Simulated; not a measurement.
# From PBE to G0W0: SnSe2/SnSe2 (1T bilayer), part 2 of 2

Wanted: the gap of SnSe2/SnSe2 (1T bilayer) with a many-body correction, and the time that it takes.

PBE, then G0W0 on it, plane waves, PAW. Known limits of the many-body steps: finite bands, screening cutoff and k mesh; no spin-orbit coupling in G0W0.

So far. Step 3 (The PBE band structure): Over mesh and path the gap is 0.479 eV, from k = (0.150, 0.000, 0.000) to k = (0.500, 0.000, 0.000). The least direct gap found is 0.780 eV, at k = (0.500, 0.000, 0.000).

In doubt: masses and optical values from hybrid runs of this build are listed as unsure (in some of the runs), which bears on the screening that GW takes from such a start.

## (4) G0W0 on the 6×6×1 mesh

G0W0 replaces the xc potential by a self-energy built once from the orbitals of the start. Levels are corrected in the window of bands that the input names, at points of the mesh.

This step: G0W0 on PBE, plane waves, PAW; PAW set soft_1.

The input, input.yaml:

```yaml
crystal:
  lattice:
    - [3.831197369, 0.0, 0.0]
    - [-1.9155986845, 3.3179142485, 0.0]
    - [0.0, 0.0, 42.0]
  atoms:
    - { symbol: Sn, position: [0.0, 0.0, 0.4259451753] }
    - { symbol: Se, position: [0.3333333333, 0.6666666667, 0.4639035979] }
    - { symbol: Se, position: [0.6666666667, 0.3333333333, 0.3879572169] }
    - { symbol: Sn, position: [0.3333333333, 0.6666666667, 0.5740548247] }
    - { symbol: Se, position: [0.6666666667, 0.3333333333, 0.6120427831] }
    - { symbol: Se, position: [0.0, 0.0, 0.5360964021] }
  periodic: [true, true, false]
kpoints:
  mp_grid: { grid: [6, 6, 1] }
hamiltonian:
  xc: pbe
  pseudopotentials: { kind: paw, paw: { folder: soft_1 } }
scf:
  occupations: { method: fixed }
  convergence: { dr2_threshold: 1.0e-10 }
gw:
  n_empty_bands: 787
  ecut_chi: 75.0
  qp_bands: [v2, c2]
  qp_kpoints: band_edges
  screening: { model: contour_deformation }
```

Launch:

```sh
dft run input.yaml --threads 4 --pin off --max-ram 17510MiB --backend cpu --events-out ev --progress --plain --runs-dir out
```

Numbers of over 12 decimals in the logs are rounded to 6 here.

Log:

```text
[...]
Crystal: 6 atoms, lattice volume = 533.887 Å³
Basis set: ecut = 420 eV, 10413 PW (Γ)
Bands: 56, of which v1, the nominal top of the filled ones, is band 46 counted from 1 (45 counted from 0)
Symmetry: 12 space group operations
[...]
k-points: 7 of 36
[...]
SCF iter  13: F=-33926.879710 eV  HF=-33926.879710 eV  |F-HF|=5.82e-11  |Δ(HF+E_count)|=    0.00e0  Δρ=3.63e-8  dr2=1.61e-11  ethr=1.00e-12  ⟨swp⟩=22.7  Hψ=2248  notcnv=0
SCF 1 converged in 13 iterations: F = -33926.879710 eV  dr2 = 1.61e-11
[...]
G₀W₀ screening: q 1/7
[... further progress lines ...]
SCF converged after 13 iterations
Free energy (F): -33926.879710 eV
[...]
Internal energy: -33926.879710 eV  (E = F + TS)
E sigma→0 (E₀):  -33926.879710 eV
Fermi energy:    -5.945862 eV
[...]
--- Band table (eV; the first three rows and the last of 7) ---
  k-point 0: bands = [... 42 lower, -6.1144, -6.1144, -6.0352, -6.0352, -4.6527, -3.8416, -2.8680, -2.8419, ... 6 higher]
  k-point 1: bands = [... 42 lower, -7.0792, -6.3671, -6.0829, -5.9459, -3.7804, -3.7099, -2.2356, -1.8658, ... 6 higher]
  k-point 2: bands = [... 42 lower, -7.0457, -6.3735, -6.3202, -6.1271, -4.8707, -4.5304, -1.9718, -1.6464, ... 6 higher]
  k-point 6: bands = [... 42 lower, -7.0156, -6.9162, -6.9162, -6.7159, -4.1377, -4.1377, -1.2243, -0.7821, ... 6 higher]
  ° read free of the cell's end (the report's vacuum.weakly_bound_levels)
--- G₀W₀: contour deformation, 8 samples at zero and on the imaginary axis and 2 off it, 36 q-points, 787 empty bands' worth ---
  eigenvalues of the whole cell's RPA ε∞ on this k-mesh (on a slab, of 1 + 4πα/V) = 1.2482, 4.2687, 4.2687; static W/v taken at q = 0 is 0.400088
  gw.qp_kpoints: band_edges: 7 of 7 stored k-points solved, in 1 pass; an edge of the gap read off the rows below is read off those points alone
    ik  band        ε_KS         Σx   Σc(E_QP)       V_xc       Z   E_QP_lin       E_QP  E_QP is
     0    45     -6.0352   -17.4966     1.5770   -15.5363  0.7179    -6.4240    -6.4185  root
     0    46     -6.0352   -17.4966     1.5770   -15.5363  0.7179    -6.4240    -6.4185  root
     0    47     -4.6527   -11.5946    -2.7372   -14.7301  0.7587    -4.2505    -4.2544  root
     0    48     -3.8416   -11.8059    -3.0259   -15.3036  0.7465    -3.3630    -3.3698  root
     1    45     -6.0829   -17.4190     1.6509   -15.3675  0.7160    -6.4896    -6.4834  root
     1    46     -5.9459   -17.5157     1.5850   -15.5410  0.7196    -6.3409    -6.3356  root
     1    47     -3.7804   -11.9014    -3.1206   -15.4928  0.7330    -3.3026    -3.3096  root
     1    48     -3.7099   -11.8194    -3.1823   -15.4763  0.7319    -3.2273    -3.2353  root
     2    45     -6.3202   -17.2861     1.7644   -15.0997  0.7096    -6.7498    -6.7423  root
     2    46     -6.1271   -17.4418     1.6799   -15.3537  0.7155    -6.5419    -6.5353  root
     2    47     -4.8707   -10.6967    -2.8960   -13.9641  0.7459    -4.4959    -4.4994  root
     2    48     -4.5304   -10.8184    -3.0541   -14.2791  0.7421    -4.1187    -4.1237  root
     3    45     -6.3890   -17.1978     1.9134   -14.8280  0.7112    -6.8555    -6.8454  root
     3    46     -6.2409   -17.4179     1.7356   -15.2667  0.7116    -6.6635    -6.6566  root
     3    47     -5.4608   -10.5966    -2.6628   -13.5826  0.7475    -5.1355    -5.1376  root
     3    48     -4.9652   -10.8687    -2.8727   -14.1200  0.7440    -4.5828    -4.5866  root
     4    45     -6.7445   -16.8621     2.0502   -14.3321  0.6999    -7.2357    -7.2244  root
     4    46     -6.0977   -17.3757     1.7856   -15.1552  0.7183    -6.5400    -6.5326  root
     4    47     -3.9681   -11.7889    -3.1152   -15.3676  0.7303    -3.4964    -3.5045  root
     4    48     -3.6933   -11.9381    -3.2542   -15.6802  0.7236    -3.1965    -3.2054  root
     5    45     -6.7632   -16.8692     2.0507   -14.3434  0.6972    -7.2494    -7.2382  root
     5    46     -6.3183   -17.2563     1.8700   -14.9395  0.7121    -6.7736    -6.7651  root
     5    47     -4.5410   -11.2600    -2.9120   -14.5777  0.7386    -4.1304    -4.1353  root
     5    48     -4.1008   -11.6680    -3.0847   -15.2039  0.7294    -3.6423    -3.6496  root
     6    45     -6.9162   -16.7318     2.0537   -14.2231  0.6971    -7.3822    -7.3712  root
     6    46     -6.7159   -17.0055     2.0401   -14.4981  0.6969    -7.1924    -7.1832  root
     6    47     -4.1377   -11.2908    -3.1241   -14.8566  0.7309    -3.6895    -3.6960  root
     6    48     -4.1377   -11.2908    -3.1241   -14.8566  0.7309    -3.6895    -3.6960  root
```

Run time: 11 min. Hardware: 4 threads of AMD EPYC 9R14 (Zen 4), shared host; peak memory 7.6 GiB.

Numbers from this step:

- bands summed: 833
- plane waves in the screening matrix: 797
- q-points in the mesh: 36
- G0W0 gap over the corrected points: 1.198 eV
- k of the valence top: 0, 0.1667, 0
- k of the conduction bottom: 0, -0.5, 0
- starting gap on the mesh: 0.4850 eV
- Z at the valence top: 0.7196
- Z at the conduction bottom: 0.7475
- least direct G0W0 gap over the corrected points: 1.519 eV

Over all 7 irreducible mesh points the G0W0 gap is 1.198 eV, from k = (0.000, 0.167, 0.000) to k = (0.000, -0.500, 0.000). The PBE gap of this run on the mesh is 0.485 eV. The two states that bound the G0W0 gap lie that far apart at the start, so the correction of the gap is 1.198 − 0.485 = +0.713 eV.

Labels follow the order of the start: v1 is the top filled band, c1 the lowest empty one; levels that stay degenerate share a row, the window can cut a multiplet, doubted levels are not marked in this list, bands outside the window were not corrected, and the list may be a part of the corrected levels. The levels before and after the correction (eV, zero at the valence-band top of each column):

|  | conduction bottom | valence top |
| --- | --- | --- |
| Kohn-Sham | 0.49 | 0.00 |
| G0W0 | 1.20 | 0.00 |

|  | level | occupation | energy (eV) |
| --- | --- | --- | --- |
| Kohn-Sham | (0 0.167 0) v2 | 2 | -0.137 |
| Kohn-Sham | (0 0.167 0) v1 | 2 | 0.000 |
| Kohn-Sham | (0 0.167 0) c1 | 0 | 2.165 |
| Kohn-Sham | (0 0.167 0) c2 | 0 | 2.236 |
| Kohn-Sham | (0 -0.5 0) v2 | 2 | -0.443 |
| Kohn-Sham | (0 -0.5 0) v1 | 2 | -0.295 |
| Kohn-Sham | (0 -0.5 0) c1 | 0 | 0.485 |
| Kohn-Sham | (0 -0.5 0) c2 | 0 | 0.981 |
| G0W0 | (0 0.167 0) v2 | 2 | -0.148 |
| G0W0 | (0 0.167 0) v1 | 2 | 0.000 |
| G0W0 | (0 0.167 0) c1 | 0 | 3.026 |
| G0W0 | (0 0.167 0) c2 | 0 | 3.100 |
| G0W0 | (0 -0.5 0) v2 | 2 | -0.510 |
| G0W0 | (0 -0.5 0) v1 | 2 | -0.321 |
| G0W0 | (0 -0.5 0) c1 | 0 | 1.198 |
| G0W0 | (0 -0.5 0) c2 | 0 | 1.749 |

The parts of the quasiparticle energy for the two states that bound the G0W0 gap, in eV on the run's own scale (QP = start + Σx + Σc − Vxc, with Σc at the quasiparticle energy):

| edge | k | band | start | Σx | Σc | Vxc | Z | QP |
| --- | --- | --- | --- | --- | --- | --- | --- | --- |
| valence top | (0.000, 0.167, 0.000) | 46 | −5.946 | −17.516 | 1.585 | −15.541 | 0.720 | −6.336 |
| conduction bottom | (0.000, -0.500, 0.000) | 47 | −5.461 | −10.597 | −2.663 | −13.583 | 0.748 | −5.138 |

## (5) Spin-orbit coupling

This run has two-component orbitals with spin-orbit coupling.

This step: DFT, PBE with spin-orbit coupling, plane waves, PAW; PAW set soft_1.

input.yaml: that of step 4 with these lines changed.

```diff
@@ -15,13 +15,21 @@
   mp_grid: { grid: [6, 6, 1] }
+  band_path:
+    path:
+      - [0.0, 0.0, 0.0]
+      - [0.5, 0.0, 0.0]
+      - [0.3333333333, 0.3333333333, 0.0]
+      - [0.15, 0.0, 0.0]
+    npoints: 1
 hamiltonian:
   xc: pbe
-  pseudopotentials: { kind: paw, paw: { folder: soft_1 } }
+  pseudopotentials: { kind: paw_fr, paw: { folder: soft_1 } }
 scf:
-  occupations: { method: fixed }
-  convergence: { dr2_threshold: 1.0e-10 }
-gw:
-  n_empty_bands: 787
-  ecut_chi: 75.0
-  qp_bands: [v2, c2]
-  qp_kpoints: band_edges
-  screening: { model: contour_deformation }
+  occupations: { method: fermi_dirac, width: 0.02 }
+  n_extra_bands: 12
+magnetization:
+  noncollinear: true
+  spin_orbit: true
+output:
+  eigenvalues: true
+  forces: true
+  stress: true
```

Log:

```text
[...]
non-collinear run that drives no moment, with spin-orbit: no starting moment large enough to seed its density (crystal.atoms[].spin), no starting occupations that ask for one, no magnetisation constraint and no magnetic field, so the semilocal B_xc is pinned to zero
Crystal: 6 atoms, lattice volume = 533.887 Å³
Basis set: ecut = 420 eV, 10413 PW (Γ), exchange–correlation on 54×54×576 points (8 copies of the dense FFT grid, shifted against one another)
Bands: 104, of which v1, the nominal top of the filled ones, is band 92 counted from 1 (91 counted from 0)
Symmetry: 12 space group operations + 12 with time reversal
[...]
k-points: 7 of 36
Projection manifold: j_resolved (fully-relativistic pseudo-atomic orbitals)
[...]
SCF iter   1: F=—  HF=-33932.369491 eV  |F-HF|=—  |Δ(HF+E_count)|=         —  Δρ=1.61e-2  dr2=2.04e0  dr2_m=0.00e0 (ungated)  ethr=2.24e-3  |M|=0.00e0 ∫|m|=0.00e0 μB  |m|>n=0.0e0 m-floor=0.0e0 τ_xc=0.0e0  β_m=0.30  ⟨swp⟩=1.9  Hψ=2548  notcnv=0
[...]
spin=Noncollinear: Resta preconditioning applied to the charge; magnetization (m_x, m_y, m_z) channels mix plain (no charge-response kernel on spin).
SCF iter   2: F=—  HF=-33931.920239 eV  |F-HF|=—  |Δ(HF+E_count)|=   4.49e-1  Δρ=9.82e-3  dr2=5.31e-1  dr2_m=0.00e0 (ungated)  ethr=2.22e-3  |M|=0.00e0 ∫|m|=0.00e0 μB  |m|>n=0.0e0 m-floor=0.0e0 τ_xc=0.0e0  β_m=0.43  ⟨swp⟩=3.3  Hψ=539  notcnv=0
[...]
SCF iter  10: F=-33931.826321 eV  HF=-33931.826322 eV  |F-HF|=6.95e-8  |Δ(HF+E_count)|=   4.79e-7  Δρ=3.12e-6  dr2=8.28e-8  dr2_m=0.00e0 (ungated)  ethr=1.09e-10  |M|=0.00e0 ∫|m|=0.00e0 μB  |m|>n=0.0e0 m-floor=0.0e0 τ_xc=0.0e0  ⟨swp⟩=15.6  Hψ=2516  notcnv=0
SCF 1 converged in 10 iterations: F = -33931.826321 eV  dr2 = 8.28e-8
[...]
SCF converged after 10 iterations
Magnetization: |M| = 0.0000 μB,  M = (+0.0000, +0.0000, +0.0000) μB
Absolute magnetization: 0.0000 μB (∫|m|)
  site 0: m = (+0.0000, +0.0000, +0.0000) μB, |m| = 0.0000 μB  (R = 1.12 Å)
  site 1: m = (+0.0000, +0.0000, +0.0000) μB, |m| = 0.0000 μB  (R = 1.12 Å)
  site 2: m = (+0.0000, +0.0000, +0.0000) μB, |m| = 0.0000 μB  (R = 1.13 Å)
  site 3: m = (+0.0000, +0.0000, +0.0000) μB, |m| = 0.0000 μB  (R = 1.12 Å)
  site 4: m = (+0.0000, +0.0000, +0.0000) μB, |m| = 0.0000 μB  (R = 1.13 Å)
  site 5: m = (+0.0000, +0.0000, +0.0000) μB, |m| = 0.0000 μB  (R = 1.12 Å)
Free energy (F): -33931.826321 eV
[...]
Internal energy: -33931.826321 eV  (E = F + TS)
E sigma→0 (E₀):  -33931.826321 eV
Entropy (-TS):   -0.000001 eV (-0.000 meV/atom)
Fermi energy:    -5.670265 eV
[...]
--- Forces (eV/Å), atoms counted from 1 ---
  atom   1  Sn    -0.00000000    -0.00000000    -0.05572249
  atom   2  Se     0.00000000     0.00000000    -0.01177109
  atom   3  Se    -0.00000000    -0.00000000    -0.09974839
  atom   4  Sn     0.00000000     0.00000000     0.05572249
  atom   5  Se     0.00000000     0.00000000     0.09974839
  atom   6  Se     0.00000000    -0.00000000     0.01177109
  max |Σ_I F_I| component: 6.94e-18 eV/Å
--- 2D stress c σ (N/m, compression-positive) ---
        2.434853       0.000000       0.000000
       -0.000000       2.434853       0.000000
        0.000000       0.000000       0.000000
  P = ½ c Tr σ = 2.4349 N/m
--- Band table (eV; the first three rows and the last of 7) ---
  k-point 0: bands = [... 88 lower, -5.9769, -5.9769, -5.8979, -5.8979, -4.6345, -4.6345, -3.8256, -3.8256, ... 8 higher]
  k-point 1: bands = [... 88 lower, -6.0579, -6.0579, -5.9280, -5.9280, -3.7727, -3.7727, -3.7066, -3.7066, ... 8 higher]
  k-point 2: bands = [... 88 lower, -6.2813, -6.2813, -6.0840, -6.0840, -4.8582, -4.8582, -4.5194, -4.5194, ... 8 higher]
  k-point 6: bands = [... 88 lower, -6.8757, -6.8757, -6.7096, -6.7096, -4.1328, -4.1328, -4.1293, -4.1293, ... 8 higher]
```

Elapsed: 26 s, on 4 threads; peak memory 3.3 GiB.

This step gave:

- gap: 0.4601 eV
- valence top at: Γ
- conduction bottom at: M
- least direct gap: 0.7288 eV
- cell height: 42 Å
- thickness between outer atoms: 9.412 Å
- ionisation potential (top face): 5.898 eV
- electron affinity (top face): 5.438 eV

Over mesh and listed points the gap is 0.460 eV, from k = Γ to k = (0.500, 0.000, 0.000). The least direct gap found is 0.729 eV, at k = (0.500, 0.000, 0.000). PBE+SOC against PBE: 0.460 − 0.479 = −0.019 eV. Mesh, set of files and cutoff are the same, but the valence top lies at another k point, so this need not be the shift of one pair of states. The spin-orbit run sees mesh and listed points alone, so its gap is an upper bound: the coupling can move an edge off these points, and the change over the zone, its sign included where it is small, is not known.

## (6) Side by side

Each gap is the least one over the points named; times are wall times on shared hosts, not benchmarks. A G0W0 time includes the run's own self-consistent start. Runs with listed points see these and the mesh alone, so an edge that moves elsewhere is missed. Rows marked * are further runs, not shown as steps, whose inputs differ from the G0W0 step on the same start in the columns given; solver thresholds can differ too. Symmetry makes (0.500, 0.000, 0.000) and (0.000, -0.500, 0.000) one point.

| level | mesh | files, cutoff | bands summed, screening | points | gap (eV) | valence top | conduction bottom | least direct gap (eV) | time |
| --- | --- | --- | --- | --- | --- | --- | --- | --- | --- |
| PBE | 6×6×1 | soft_1 PAW, 420 eV | - | mesh and path | 0.479 | (0.150, 0.000, 0.000) | (0.500, 0.000, 0.000) | 0.780 | 5.7 s |
| PBE+SOC | 6×6×1 | soft_1 PAW, 420 eV | - | mesh and listed points | 0.460 | Γ | (0.500, 0.000, 0.000) | 0.729 | 26 s |
| G0W0@PBE* | 6×6×1 | soft_1 PAW, 420 eV | 364, 41 eV | all 7 irreducible mesh points | 1.162 | (0.000, 0.167, 0.000) | (0.000, -0.500, 0.000) | 1.502 | 95 s |
| G0W0@PBE | 6×6×1 | soft_1 PAW, 420 eV | 833, 75 eV | all 7 irreducible mesh points | 1.198 | (0.000, 0.167, 0.000) | (0.000, -0.500, 0.000) | 1.519 | 11 min |

## (7) Outcome

```
PBE gap over mesh and path                      : 0.479 eV, from k = (0.150, 0.000, 0.000) to k = (0.500, 0.000, 0.000)
G0W0@PBE gap over all 7 irreducible mesh points : 1.198 eV, from k = (0.000, 0.167, 0.000) to k = (0.000, -0.500, 0.000)
PBE+SOC gap over mesh and listed points         : 0.460 eV
GW settings                                     : 6×6×1 mesh, 787 empty bands, screening to 75 eV, PAW set soft_1 files
known limits                                    : finite bands, screening cutoff and k mesh; no spin-orbit coupling in G0W0
```

Over all 7 irreducible mesh points the G0W0 gap is 1.198 eV, from k = (0.000, 0.167, 0.000) to k = (0.000, -0.500, 0.000). The PBE gap of this run on the mesh is 0.485 eV. The two states that bound the G0W0 gap lie that far apart at the start, so the correction of the gap is 1.198 − 0.485 = +0.713 eV. The valence state moves by −6.336 − (−5.946) = −0.390 eV and the conduction state by −5.138 − (−5.461) = +0.323 eV, on the run's own scale; with 364 bands the edge states move by −0.094 and +0.583 eV, so the split between the edges depends on the bands and cutoff. Over mesh and path, PBE puts the valence top at k = (0.150, 0.000, 0.000), where no G0W0 correction was computed. The G0W0 gap over the whole zone is therefore not known from this run; at its settings it can only be equal to or under the 1.198 eV found, and no correction is carried over from another point. For the start itself the gap is 0.479 eV over mesh and path and 0.485 eV on the mesh of the G0W0 run. From 364 bands and 41 eV to 833 bands and 75 eV the gap moves by 1.198 − 1.162 = +0.036 eV; bands and screening cutoff rise together, so their parts are not told apart. Two runs can't test a law of convergence, so the limit is not known. G0W0 on other starts in this series, not shown as steps and not all at these settings: 1.538 eV on HSE06 (6×6×1, soft_1 PAW, 411 bands, 45 eV). PBE+SOC against PBE: 0.460 − 0.479 = −0.019 eV. Mesh, set of files and cutoff are the same, but the valence top lies at another k point, so this need not be the shift of one pair of states. The spin-orbit run sees mesh and listed points alone, so its gap is an upper bound: the coupling can move an edge off these points, and the change over the zone, its sign included where it is small, is not known. What spin-orbit coupling does to the G0W0 levels was not computed, so no sum with the G0W0 gap is formed. The G0W0 runs are scalar-relativistic. No pair of G0W0 runs that differ in the mesh alone is shown (6×6×1 is a supercell whose nearest images lie 23 Å apart), so the error from the mesh is not known here. G0W0 is shown with one set of atomic data (soft_1 PAW), so the error from the files is not known here.

[Paths, hosts, dates, memory and timing lines, banners, echoed tables and standing remarks are left out of the program output.]

[Logs are printed without paths, hosts, clocks, repeated set-up lines and the standing remarks that a program may print on its own settings, such as how far it seeks lower states.]

[Runs of the session that timed out or met a known fault of the program may be left out.]

[Cells called generated may have been cut or substituted from an entry of the Crystallography Open Database or the Materials Project.]

[Hosts, paths, dates, database ids (printed as entryN), source tags and the programs' standing remarks are cut or masked in the printed files.]
